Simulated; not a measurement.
Al wire along [110], 3 atoms a period, Pt in place of one Al: transmission against energy.

Level of theory: DFT PBE, plane waves, PAW; transmission of a junction in a wire. Run with cutoff 350 eV, 1×1×4 k-mesh, Fermi-Dirac occupations, smearing width 0.05 eV, defect Pt in place of one Al, PAW set soft 2. The program's warnings: cutoff below recommended and xc potential rough in thin density. The program calls the step of the lead's Hamiltonian too large. Spin-orbit coupling is left out.

The transmission, one spin by energy, zero at the Fermi level:

energy (eV), transmission, one spin and a bar from the least value:
```
    -1.26       1.33 ####
    -1.19       1.26 ####
    -1.08       1.18 ###
    -1.01       1.30 ####
    -0.91       1.54 #######
    -0.84       1.70 #########
    -0.81       1.72 #########
    -0.73       1.08 ##
    -0.67       1.20 ###
    -0.56       1.26 ####
    -0.49       1.30 ####
    -0.39       1.36 #####
    -0.32       1.93 ############
    -0.21       2.31 ################
    -0.14       2.46 ##################
    -0.04       2.62 ####################
     0.00       2.66 ####################
     0.04       2.70 #####################
     0.14       2.78 #####################
     0.21       2.81 ######################
     0.24       2.81 ######################
     0.32       2.76 #####################
     0.39       2.56 ###################
     0.49       2.63 ####################
     0.56       2.50 ##################
     0.67       2.17 ##############
     0.73       2.01 ############
     0.84       1.02 #
     0.91       1.00 #
     1.01       0.95 
     1.08       1.64 ########
     1.19       2.55 ###################
     1.26       3.51 ##############################
```

**Question.** Describe the result.

Each channel passes at most one electron wave, so a value between whole numbers means that at least one channel is partly reflected. At the Fermi level the transmission is 2.66.

Cost of the run (SCF, transmission and DOS, PBE, Al26Pt, 27 atoms, k-mesh 1×1×4, cutoff 350 eV): 46 s of wall time on 4 threads of Arm Neoverse V2, shared host.

[Logs are printed without paths, hosts, clocks, repeated set-up lines and the standing remarks that a program may print on its own settings, such as how far it seeks lower states.]

[Hosts, paths, dates, database ids (printed as entryN), source tags and the programs' standing remarks are cut or masked in the printed files.]
